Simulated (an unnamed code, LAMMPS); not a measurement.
## Finding the fault: glassy 71GeO2-14Al2O3-14SrO (mol %) (66 atoms)

Program: the unnamed code. The cell: 15 Ge, 6 Al, 3 Sr and 42 O.

input.yaml

```yaml
crystal:
  lattice:
    - [9.86601, 0.0, 0.0]
    - [0.0, 9.86601, 0.0]
    - [0.0, 0.0, 9.86601]
  atoms:
    - { symbol: Ge, position: [0.76201, 0.53848, 0.52391] }
    - { symbol: Ge, position: [0.06166, 0.76319, 0.74876] }
    - { symbol: Ge, position: [0.80675, 0.84231, 0.40088] }
    - { symbol: Ge, position: [0.90669, 0.04179, 0.66083] }
    - { symbol: Ge, position: [0.73877, 0.11337, 0.22505] }
    - { symbol: Ge, position: [0.9591, 0.53753, 0.02632] }
    - { symbol: Ge, position: [0.37855, 0.06355, 0.53354] }
    - { symbol: Ge, position: [0.36784, 0.60498, 0.9279] }
    - { symbol: Ge, position: [0.39523, 0.86428, 0.24625] }
    - { symbol: Ge, position: [0.68498, 0.48725, 0.86147] }
    - { symbol: Ge, position: [0.67828, 0.14982, 0.87814] }
    - { symbol: Ge, position: [0.04529, 0.2703, 0.22586] }
    - { symbol: Ge, position: [0.51533, 0.3448, 0.39281] }
    - { symbol: Ge, position: [0.15121, 0.38153, 0.78952] }
    - { symbol: Ge, position: [0.34842, 0.54988, 0.27855] }
    - { symbol: Al, position: [0.40264, 0.93269, 0.84017] }
    - { symbol: Al, position: [0.12391, 0.08844, 0.95662] }
    - { symbol: Al, position: [0.09453, 0.732, 0.26301] }
    [... 42 atom lines left out ...]
    - { symbol: O, position: [0.7223, 0.12202, 0.04844] }
    - { symbol: O, position: [0.13035, 0.22294, 0.84945] }
    - { symbol: O, position: [0.00212, 0.41189, 0.14144] }
    - { symbol: O, position: [0.8137, 0.95332, 0.53497] }
    - { symbol: O, position: [0.22685, 0.8431, 0.19096] }
    - { symbol: O, position: [0.41986, 0.39219, 0.24634] }
kpoints:
  mp_grid: { grid: [1, 1, 1] }
hamiltonian:
  xc: pbe
scf:
  occupations: { method: tetrahedron }
  eigensolver: { kind: { support_functions: { accuracy: low } } }
  max_iter: 100
output:
  forces: true
```

On the command line:

```console
$ dft run input.yaml --threads 4 --pin off --max-ram 8192MiB --backend cpu --events-out ev --progress --plain --runs-dir out
```

What it wrote:

```text
Error: scf.eigensolver.kind.support_functions with scf.occupations.method: tetrahedron|tetrahedron_uncorrected — tetrahedra are not implemented on support functions; set another scf.occupations.method, or use scf.eigensolver.kind: auto
```

Run time: 0.02 s. Hardware: 4 threads of AMD EPYC 9R45, shared host; peak memory 0.046 GiB.

What is at fault here, and what would mend it?

Tetrahedra on support functions: support_functions.accuracy = "low" and scf.occupations.method = "tetrahedron".

The fix is to go back to the occupations of the reference.

The program refused it before any cycle.

[Logs are printed without paths, hosts, clocks, repeated set-up lines and the standing remarks that a program may print on its own settings, such as how far it seeks lower states.]

[Hosts, paths, dates, database ids (printed as entryN), source tags and the programs' standing remarks are cut or masked in the printed files.]
